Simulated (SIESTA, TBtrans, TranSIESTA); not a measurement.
# 1,9-nonanedithiolate between two C chains: electron transport

Aim: how much does the transmission of 1,9-nonanedithiolate between two C chains hang on the level of theory, and what does each level cost? The current runs along the third cell vector; the first and last atoms are layers of the leads.

Main program and level: SIESTA 5.4.2, TranSIESTA 5.4.2 and TBtrans 5.4.2; PBE, numerical atomic orbitals (DZP), PseudoDojo norm-conserving files converted to PSML; other levels are named step by step, in the first sound run; inputs show where later runs differ.

Report form: the programs' logs are mostly left out.

## (1) Starting point

The cell holds 45 atoms: 25 C, 2 S and 18 H. Cell: a = 15.457 Å, b = 10.201 Å, c = 31.573 Å, α = 90.0°, β = 90.0°, γ = 90.0°. Regions: left electrode layer, 6 atoms (6 C); scattering region, 33 atoms (13 C, 2 S and 18 H); right electrode layer, 6 atoms (6 C). Vacuum lies along a and b. The structure's axis is c.

Structure file:

```cif
data_structure
_symmetry_space_group_name_H-M 'P 1'
_symmetry_Int_Tables_number 1
_cell_length_a 15.4567
_cell_length_b 10.2012
_cell_length_c 31.5726
_cell_angle_alpha 90.000
_cell_angle_beta 90.000
_cell_angle_gamma 90.000
_cell_volume 4978.27
loop_
_atom_site_label
_atom_site_type_symbol
_atom_site_fract_x
_atom_site_fract_y
_atom_site_fract_z
_atom_site_occupancy
C1 C 0.50000 0.50000 0.02027 1
C2 C 0.50000 0.50000 0.06081 1
C3 C 0.50000 0.50000 0.10135 1
C4 C 0.50000 0.50000 0.14190 1
C5 C 0.50000 0.50000 0.18244 1
C6 C 0.50000 0.50000 0.22298 1
C7 C 0.50000 0.50000 0.26352 1
C8 C 0.50000 0.50000 0.30406 1
S9 S 0.59417 0.59077 0.29476 1
H10 H 0.73913 0.56873 0.32072 1
H11 H 0.67830 0.42367 0.32885 1
C12 C 0.67632 0.53073 0.33101 1
C13 C 0.65666 0.57406 0.37630 1
H14 H 0.65411 0.68141 0.37802 1
H15 H 0.59309 0.53669 0.38581 1
H16 H 0.78973 0.55513 0.39563 1
H17 H 0.72628 0.41613 0.40689 1
C18 C 0.72591 0.52365 0.40695 1
H19 H 0.71318 0.68125 0.45235 1
C20 C 0.71465 0.57377 0.45238 1
H21 H 0.57611 0.55015 0.45633 1
H22 H 0.77221 0.54458 0.47029 1
H23 H 0.63479 0.41296 0.47418 1
C24 C 0.63356 0.52044 0.47426 1
C25 C 0.62230 0.57038 0.51973 1
H26 H 0.62415 0.67784 0.51999 1
H27 H 0.55751 0.54161 0.53032 1
H28 H 0.75471 0.54437 0.54005 1
H29 H 0.68775 0.40852 0.55036 1
C30 C 0.68982 0.51597 0.55056 1
H31 H 0.67958 0.67362 0.59595 1
C32 C 0.67845 0.56606 0.59603 1
H33 H 0.53825 0.55453 0.60119 1
H34 H 0.73483 0.53347 0.61438 1
H35 H 0.59304 0.40916 0.61619 1
C36 C 0.59582 0.51634 0.61708 1
S37 S 0.59164 0.56848 0.67207 1
C38 C 0.50000 0.50000 0.69594 1
C39 C 0.50000 0.50000 0.73648 1
C40 C 0.50000 0.50000 0.77702 1
C41 C 0.50000 0.50000 0.81756 1
C42 C 0.50000 0.50000 0.85810 1
C43 C 0.50000 0.50000 0.89865 1
C44 C 0.50000 0.50000 0.93919 1
C45 C 0.50000 0.50000 0.97973 1
```

## (2) One principal layer of the lead

The half-infinite leads enter through self-energies, which come from the Hamiltonian of one bulk principal layer. This run also gives the lead's Fermi level, to which the junction is matched.

The input, ELEC.fdf:

```
SystemLabel ELEC
NumberOfAtoms 6
NumberOfSpecies 3
%block ChemicalSpeciesLabel
  1 6 C
  2 16 S
  3 1 H
%endblock ChemicalSpeciesLabel
LatticeConstant 1.0 Ang
%block LatticeVectors
  15.456661 0.000000 0.000000
  0.000000 10.201234 0.000000
  0.000000 0.000000 7.680000
%endblock LatticeVectors
AtomicCoordinatesFormat Ang
%block AtomicCoordinatesAndAtomicSpecies
  7.728331 5.100617 0.640000 1
  7.728331 5.100617 1.920000 1
  7.728331 5.100617 3.200000 1
  7.728331 5.100617 4.480000 1
  7.728331 5.100617 5.760000 1
  7.728331 5.100617 7.040000 1
%endblock AtomicCoordinatesAndAtomicSpecies
XC.Functional GGA
XC.Authors PBE
PAO.BasisSize DZP
PAO.EnergyShift 0.01 Ry
PAO.SplitNorm 0.15
Mesh.Cutoff 250 Ry
ElectronicTemperature 300 K
Spin non-polarized
MaxSCFIterations 200
SCF.MustConverge true
SCF.DM.Tolerance 0.0001
SCF.H.Tolerance 0.001 eV
SCF.Mixer.Method Pulay
SCF.Mixer.Weight 0.1
SCF.Mixer.History 10
WriteMullikenPop 1
%block kgrid.MonkhorstPack
  1 0 0 0.0
  0 1 0 0.0
  0 0 40 0.0
%endblock kgrid.MonkhorstPack
Diag.ParallelOverK true
TS.HS.Save true
TS.DE.Save true
```

On the command line:

```sh
> OMP_NUM_THREADS=1 mpirun -n 4 siesta ELEC.fdf > dzp.lead.out
```

Run time: 2.5 s. Hardware: 4 MPI ranks of Arm Neoverse V2, shared host; peak memory 0.77 GiB.

This step gave:

| Quantity | Value |
| --- | --- |
| free energy | -974.2668 eV |
| Fermi energy | -4.809 eV |
| orbitals | 78 |
| largest coupling past the next principal layer | 0 eV |

SIESTA lists orbital radii in bohr. The longest on the lead's atoms, 5.44 bohr, is 2.88 Å, so two such orbitals overlap up to 5.75 Å; the nearest atoms of layers two apart are 8.96 Å apart. The projectors of the pseudopotentials let the Hamiltonian reach a little farther than the overlap.

A principal layer may touch only the next one. The stored Hamiltonian has no element past the next layer.

## (3) The junction at zero bias, case PBE, DZP

This step: PBE, numerical atomic orbitals (DZP), PseudoDojo norm-conserving files converted to PSML; open system by non-equilibrium Green functions (TranSIESTA 5.4.2).

Now the junction itself. A periodic cycle gives a start, then the density is found from Green functions with open boundaries, summed on a complex contour that starts below the deepest valence shell.

The input, DEV.fdf:

```
SystemLabel DEV
NumberOfAtoms 45
NumberOfSpecies 3
%block ChemicalSpeciesLabel
  1 6 C
  2 16 S
  3 1 H
%endblock ChemicalSpeciesLabel
LatticeConstant 1.0 Ang
%block LatticeVectors
  15.456661 0.000000 0.000000
  0.000000 10.201234 0.000000
  0.000000 0.000000 31.572557
%endblock LatticeVectors
AtomicCoordinatesFormat Ang
%block AtomicCoordinatesAndAtomicSpecies
  7.728331 5.100617 0.640000 1
  7.728331 5.100617 1.920000 1
  7.728331 5.100617 3.200000 1
  7.728331 5.100617 4.480000 1
  7.728331 5.100617 5.760000 1
  7.728331 5.100617 7.040000 1
  7.728331 5.100617 8.320000 1
  7.728331 5.100617 9.600000 1
  9.183951 6.026540 9.306172 2
  11.424494 5.801762 10.126095 3
  10.484208 4.321972 10.382743 3
  10.453653 5.414120 10.450807 1
  10.149777 5.856136 11.880698 1
  10.110343 6.951234 11.935181 3
  9.167155 5.474854 12.181127 3
  12.206661 5.662979 12.490975 3
  11.225807 4.245053 12.846697 3
  11.220133 5.341884 12.848343 1
  11.023334 6.949557 14.281746 3
  11.046147 5.853158 14.282649 1
  8.904704 5.612205 14.407521 3
  11.935857 5.555402 14.848207 3
  9.811750 4.212728 14.971230 3
  9.792690 5.309165 14.973498 1
  9.618677 5.818617 16.409362 1
  9.647221 6.914831 16.417350 3
  8.617191 5.525058 16.743444 3
  11.665291 5.553261 17.050660 3
  10.630320 4.167377 17.376317 3
  10.662301 5.263570 17.382688 1
  10.504056 6.871771 18.815806 3
  10.486517 5.774558 18.818328 1
  8.319520 5.656874 18.981061 3
  11.357944 5.442100 19.397427 3
  9.166470 4.173971 19.454738 3
  9.209394 5.267278 19.482899 1
  9.144774 5.799238 21.218822 2
  7.728331 5.100617 21.972557 1
  7.728331 5.100617 23.252557 1
  7.728331 5.100617 24.532557 1
  7.728331 5.100617 25.812557 1
  7.728331 5.100617 27.092557 1
  7.728331 5.100617 28.372557 1
  7.728331 5.100617 29.652557 1
  7.728331 5.100617 30.932557 1
%endblock AtomicCoordinatesAndAtomicSpecies
XC.Functional GGA
XC.Authors PBE
PAO.BasisSize DZP
PAO.EnergyShift 0.01 Ry
PAO.SplitNorm 0.15
Mesh.Cutoff 250 Ry
ElectronicTemperature 300 K
Spin non-polarized
MaxSCFIterations 200
SCF.MustConverge true
SCF.DM.Tolerance 0.002
SCF.H.Tolerance 0.03 eV
TS.SCF.DM.Tolerance 0.0001
TS.SCF.H.Tolerance 2.205e-04 Ry
SCF.Mixer.Method Pulay
SCF.Mixer.Weight 0.1
SCF.Mixer.History 10
WriteMullikenPop 1
%block kgrid.MonkhorstPack
  1 0 0 0.0
  0 1 0 0.0
  0 0 5 0.0
%endblock kgrid.MonkhorstPack
%block TS.Elecs
  Left
  Right
%endblock TS.Elecs
%block TS.Elec.Left
  HS ELEC.TSHS
  DM-init bulk
  chemical-potential Left
  semi-inf-direction -A3
  electrode-position 1
  bulk true
  Eta 0.0001 eV
  Out-of-core true
  tbt.Out-of-core false
%endblock TS.Elec.Left
%block TS.Elec.Right
  HS ELEC.TSHS
  DM-init bulk
  chemical-potential Right
  semi-inf-direction +A3
  electrode-position end -1
  bulk true
  Eta 0.0001 eV
  Out-of-core true
  tbt.Out-of-core false
%endblock TS.Elec.Right
%block TS.ChemPots
  Left
  Right
%endblock TS.ChemPots
%block TS.ChemPot.Left
  mu V/2
  contour.eq
    begin
      C-Left
      T-Left
    end
%endblock TS.ChemPot.Left
%block TS.Contour.C-Left
  part circle
  from -40.0 eV + V/2 to -10 kT + V/2
  points 25
  method g-legendre
%endblock TS.Contour.C-Left
%block TS.Contour.T-Left
  part tail
  from prev to inf
  points 10
  method g-fermi
%endblock TS.Contour.T-Left
%block TS.ChemPot.Right
  mu -V/2
  contour.eq
    begin
      C-Right
      T-Right
    end
%endblock TS.ChemPot.Right
%block TS.Contour.C-Right
  part circle
  from -40.0 eV - V/2 to -10 kT - V/2
  points 25
  method g-legendre
%endblock TS.Contour.C-Right
%block TS.Contour.T-Right
  part tail
  from prev to inf
  points 10
  method g-fermi
%endblock TS.Contour.T-Right
TS.Elecs.Neglect.Principal true
TS.Contours.Eq.Pole 2.5 eV
%block TS.Contours.nEq
  neq
%endblock TS.Contours.nEq
%block TS.Contour.nEq.neq
  part line
  from -|V|/2 - 5 kT to |V|/2 + 5 kT
  delta 0.02 eV
  method mid-rule
%endblock TS.Contour.nEq.neq
SaveElectrostaticPotential true
DM.UseSaveDM true
SolutionMethod transiesta
TS.Voltage 0 eV
TS.SCF.dQ.Converge false
TS.Contours.nEq.Eta 0.005 eV
```

On the command line:

```sh
> OMP_NUM_THREADS=1 mpirun -n 4 siesta DEV.fdf > dzp.scf0.out
```

Run time: 28 s. Hardware: 4 MPI ranks; peak memory 1.3 GiB.

This step gave:

```
orbitals                         : 441
excess charge of the open region : -0.0773 e
```

The open region is not held to a fixed charge; it ends 0.077 electron under neutrality, which can shift levels.

## (4) T(E) at 0 V, case PBE, DZP

This step: PBE, numerical atomic orbitals (DZP), PseudoDojo norm-conserving files converted to PSML; open system by non-equilibrium Green functions (TBtrans 5.4.2).

T(E) comes from the Green function of the saved Hamiltonian with both leads attached, energy by energy.

The input, TBT.fdf:

```
TS.Voltage 0 eV
%block TBT.k
  1 0 0 0.0
  0 1 0 0.0
  0 0 1 0.0
%endblock TBT.k
%block TBT.Contour.line
  from -2.0125 eV to 2.0125 eV
  delta 0.025 eV
  method mid-rule
%endblock TBT.Contour.line
TBT.T.Bulk true
TBT.DOS.Gf true
TBT.T.Eig 3
TBT.Elecs.Eta 0.0001 eV
TBT.DOS.A true
TBT.Current.Orb true
%include DEV.fdf
```

On the command line:

```sh
> OMP_NUM_THREADS=1 mpirun -n 4 tbtrans TBT.fdf > dzp.tbt0.out
```

It took 3.3 s on 4 MPI ranks; peak memory 0.21 GiB.

This step gave:

| Item | Value |
| --- | --- |
| transmission at the Fermi level | 3.27e-6 |
| open channels of the lead | 2.000 |
| conductance | 3.32e-6 G₀ |
| thermopower | 19.76 μV/K |

One spin. Transmission against energy, zero at the Fermi level:

energy (eV), transmission and a bar:
```
   -2.000    0.00020 ##############################
   -1.900    0.00020 ##############################
   -1.800    0.00019 ############################
   -1.700    0.00018 ###########################
   -1.600    0.00017 #########################
   -1.500    0.00015 #######################
   -1.400    0.00014 #####################
   -1.300    0.00013 ###################
   -1.200    0.00012 ##################
   -1.100    0.00011 ################
   -1.000    0.00010 ##############
   -0.900    0.00009 #############
   -0.800    0.00008 ###########
   -0.700    0.00006 ##########
   -0.600    0.00005 #######
   -0.500    0.00003 #####
   -0.400    0.00002 ###
   -0.300    0.00001 #
   -0.200    0.00001 #
   -0.100    0.00000 
    0.000    0.00000 
    0.100    0.00000 
    0.200    0.00000 
    0.300    0.00000 
    0.400    0.00000 
    0.500    0.00000 
    0.600    0.00000 
    0.700    0.00000 
    0.800    0.00000 
    0.900    0.00000 
    1.000    0.00000 
    1.100    0.00000 
    1.200    0.00000 
    1.300    0.00000 
    1.400    0.00000 
    1.500    0.00000 
    1.600    0.00000 
    1.700    0.00000 
    1.800    0.00000 
    1.900    0.00000 
    2.000    0.00000
```

Mulliken DOS an atom, one spin over height of the atomic layer and energy from the Fermi level.

log10 of the mean of each cell in states/eV. Values, 12 rows by 14 columns:
```
-1.2 -1.1 -2.3 -3.0 -3.3 -3.8 -4.2 -4.5 -3.6 -3.0 -2.8 -1.2 -0.9 -1.1
-1.3 -1.1 -2.3 -3.0 -3.3 -3.9 -4.1 -4.5 -3.6 -3.0 -2.8 -1.2 -0.8 -1.2
-1.3 -1.0 -2.3 -2.9 -3.3 -3.8 -4.1 -4.4 -3.7 -3.0 -2.8 -1.1 -0.8 -1.2
-1.3 -1.0 -2.3 -2.9 -3.2 -3.8 -4.1 -4.3 -3.8 -3.0 -2.7 -1.1 -0.8 -1.2
-1.3 -0.9 -2.3 -2.8 -3.2 -3.7 -4.0 -4.2 -3.9 -2.9 -2.6 -1.0 -0.8 -1.2
-1.2 -0.8 -2.2 -2.6 -3.0 -3.6 -3.8 -4.0 -3.9 -2.9 -2.5 -0.9 -0.7 -1.2
-1.0 -0.5 -2.0 -2.3 -2.8 -3.3 -3.6 -3.9 -3.9 -2.7 -2.4 -0.8 -0.7 -1.2
-1.0 -0.3 -1.9 -2.0 -2.5 -3.0 -3.3 -3.7 -3.8 -2.6 -2.2 -0.7 -0.7 -1.1
-1.3 -0.5 -2.0 -2.2 -2.6 -3.0 -3.3 -3.5 -3.7 -2.5 -2.1 -0.6 -0.7 -1.0
-1.4 -0.7 -2.0 -2.5 -2.7 -3.0 -3.4 -3.4 -3.5 -2.4 -1.9 -0.5 -0.7 -1.0
-1.2 -0.8 -1.9 -2.6 -2.7 -3.0 -3.3 -3.3 -3.3 -2.3 -1.8 -0.5 -0.7 -1.0
-1.0 -0.8 -1.7 -2.5 -2.6 -2.8 -3.1 -3.2 -3.0 -2.3 -1.8 -0.5 -0.7 -1.0
```
Columns: height of the atomic layer (Å) from 8.32 to 23.3 (not evenly spaced); rows upwards: energy from the Fermi level (eV) from -2 to 2.

One spin. The open channels of the lead stays at 2.00 for energy from -2 to 2 eV.

One spin; device region. The density of states, device by energy, zero at the Fermi level; read off at these points:

```
energy (eV)  density of states, device (states/eV)
      -2.00                                   1.18
      -1.80                                   1.15
      -1.60                                   1.12
      -1.40                                   1.11
      -1.20                                   1.13
      -1.00                                   1.21
      -0.80                                   1.41
      -0.60                                   1.71
      -0.55                                   1.74
      -0.40                                   1.59
      -0.20                                   1.19
       0.00                                  0.931
       0.20                                  0.782
       0.40                                  0.692
       0.60                                  0.634
       0.80                                  0.595
       1.00                                  0.568
       1.20                                  0.550
       1.40                                  0.538
       1.60                                  0.531
       1.80                                  0.527
       2.00                                  0.527
```

The eigenchannel transmission by energy, zero at the Fermi level:

```
energy (eV)  channel 1  channel 2
     -2.000     2.0e-4     1.9e-6
     -1.900     1.9e-4     1.4e-6
     -1.800     1.9e-4     9.7e-7
     -1.700     1.8e-4     6.7e-7
     -1.600     1.7e-4     4.4e-7
     -1.500     1.5e-4     2.7e-7
     -1.400     1.4e-4     1.5e-7
     -1.300     1.3e-4     6.9e-8
     -1.200     1.2e-4     2.0e-8
     -1.100     1.1e-4    7.5e-10
     -1.000     9.6e-5     7.6e-9
     -0.900     8.7e-5     4.1e-8
     -0.800     7.6e-5     1.0e-7
     -0.700     6.4e-5     2.0e-7
     -0.600     4.9e-5     3.4e-7
     -0.500     3.3e-5     5.1e-7
     -0.400     1.9e-5     7.0e-7
     -0.300     1.0e-5     8.7e-7
     -0.200     5.6e-6     9.6e-7
     -0.100     3.5e-6     9.0e-7
      0.000     2.6e-6     7.0e-7
      0.100     2.1e-6     4.8e-7
      0.200     1.9e-6     3.0e-7
      0.300     1.7e-6     1.8e-7
      0.400     1.6e-6     9.7e-8
      0.500     1.5e-6     4.8e-8
      0.600     1.4e-6     1.9e-8
      0.700     1.4e-6     5.1e-9
      0.800     1.4e-6    2.5e-10
      0.900     1.4e-6    9.0e-10
      1.000     1.5e-6     4.2e-9
      1.100     1.6e-6     8.4e-9
      1.200     1.8e-6     1.2e-8
      1.300     1.9e-6     1.5e-8
      1.400     2.2e-6     1.7e-8
      1.500     2.4e-6     1.9e-8
      1.600     2.8e-6     1.9e-8
      1.700     3.1e-6     1.9e-8
      1.800     3.5e-6     1.8e-8
      1.900     4.0e-6     1.7e-8
      2.000     4.6e-6     1.6e-8
```

The conductance is 3.3e-6 G0. The largest eigenchannels at the Fermi level pass 2.6e-6 and 7.0e-7. The thermopower is positive, since T(E) falls through the Fermi level. By hand: With G0 = 2e²/h = 77.48 µS, G = 3.3e-6 × 77.48 µS = 2.6e-4 µS, a resistance of 3.89 GΩ. Mott's formula S = −(π²k²T/3e) d ln T/dE has the factor 7.33 µV/K × eV at 300 K; T(−0.05 eV) = 3.75e-6 and T(+0.05 eV) = 2.90e-6 give a slope of -2.58 per eV and S ≈ 18.9 µV/K, against 19.8 from the full integral.

## (5) The junction at zero bias, case basis DZ

This step: PBE, numerical atomic orbitals (DZ), PseudoDojo norm-conserving files converted to PSML; open system by non-equilibrium Green functions (TranSIESTA 5.4.2).

Changed here: basis DZ. A smaller basis is cheaper as a rule and a larger one more complete; the conductance shows what that is worth. The electrode was run again at this level first.

DEV.fdf: that of step 3 with these lines changed.

```diff
@@ -64,3 +64,3 @@
 XC.Authors PBE
-PAO.BasisSize DZP
+PAO.BasisSize DZ
 PAO.EnergyShift 0.01 Ry
```

On the command line:

```sh
> OMP_NUM_THREADS=1 mpirun -n 4 siesta DEV.fdf > dz.scf0.out
```

Run time: 19 s. Hardware: 4 MPI ranks; peak memory 1.2 GiB.

The open region is not held to a fixed charge; it ends 0.053 electron under neutrality, which can shift levels. The largest force on an atom between the electrode layers and over 3 Å from them is 1.5 eV/Å, so this geometry lies well off its minimum at this level.

## (6) T(E) at 0 V, case basis DZ

This step: PBE, numerical atomic orbitals (DZ), PseudoDojo norm-conserving files converted to PSML; open system by non-equilibrium Green functions (TBtrans 5.4.2).

TBT.fdf is that of step 4.

On the command line:

```sh
> OMP_NUM_THREADS=1 mpirun -n 4 tbtrans TBT.fdf > dz.tbt0.out
```

Run time: 1.3 s. Hardware: 4 MPI ranks; peak memory 0.22 GiB.

One spin. Transmission against energy, zero at the Fermi level:

energy (eV), log10 transmission and a bar from the least value:
```
   -2.000       -4.1 ##############################
   -1.800       -4.1 ##############################
   -1.600       -4.2 #############################
   -1.400       -4.2 #############################
   -1.200       -4.3 ############################
   -1.000       -4.3 ###########################
   -0.800       -4.3 ###########################
   -0.600       -4.3 ############################
   -0.575       -4.3 ############################
   -0.400       -4.6 ########################
   -0.200       -5.3 ##############
    0.000       -5.9 ########
    0.200       -6.1 ####
    0.400       -6.3 ##
    0.600       -6.5 
    0.800       -6.5 
    1.000       -6.4 #
    1.200       -6.3 ##
    1.400       -6.2 ####
    1.600       -6.0 ######
    1.800       -5.9 #######
    2.000       -5.8 ########
```

The conductance is 1.4e-6 G0, 0.43 times that of the case PBE, DZP. The largest eigenchannels at the Fermi level pass 1.2e-6 and 2.1e-7. The thermopower is positive, since T(E) falls through the Fermi level.

## (7) Self-consistent junction, 0 V, case periodic cell

This step: PBE, numerical atomic orbitals (DZP), PseudoDojo norm-conserving files converted to PSML; periodic run of the junction (SIESTA 5.4.2).

Changed here: periodic cell. A periodic run needs no contour and no self-energies in its cycle; at zero bias it agrees with the open one where the leads screen well.

DEV.fdf: that of step 5 with these lines changed.

```diff
@@ -64,3 +64,3 @@
 XC.Authors PBE
-PAO.BasisSize DZ
+PAO.BasisSize DZP
 PAO.EnergyShift 0.01 Ry
@@ -72,6 +72,4 @@
 SCF.MustConverge true
-SCF.DM.Tolerance 0.002
-SCF.H.Tolerance 0.03 eV
-TS.SCF.DM.Tolerance 0.0001
-TS.SCF.H.Tolerance 2.205e-04 Ry
+SCF.DM.Tolerance 0.0001
+SCF.H.Tolerance 0.001 eV
 SCF.Mixer.Method Pulay
@@ -168,5 +166,3 @@
 DM.UseSaveDM true
-SolutionMethod transiesta
-TS.Voltage 0 eV
-TS.SCF.dQ.Converge false
-TS.Contours.nEq.Eta 0.005 eV
+SolutionMethod diagon
+TS.HS.Save true
```

On the command line:

```sh
> OMP_NUM_THREADS=1 mpirun -n 4 siesta DEV.fdf > periodic.scf0.out
```

Run time: 22 s. Hardware: 4 MPI ranks; peak memory 1.3 GiB.

Counted from each run's Fermi level, the end layer's on-site energies lie 0.080 eV from those of the bulk electrode, a step that scatters a little. The largest force on an atom between the electrode layers is 5.1 eV/Å, so this geometry lies far from its minimum at this level.

[end of part 1 of 2]

[Logs are printed without paths, hosts, clocks, repeated set-up lines and the standing remarks that a program may print on its own settings, such as how far it seeks lower states.]

[Hosts, paths, dates, database ids (printed as entryN), source tags and the programs' standing remarks are cut or masked in the printed files.]
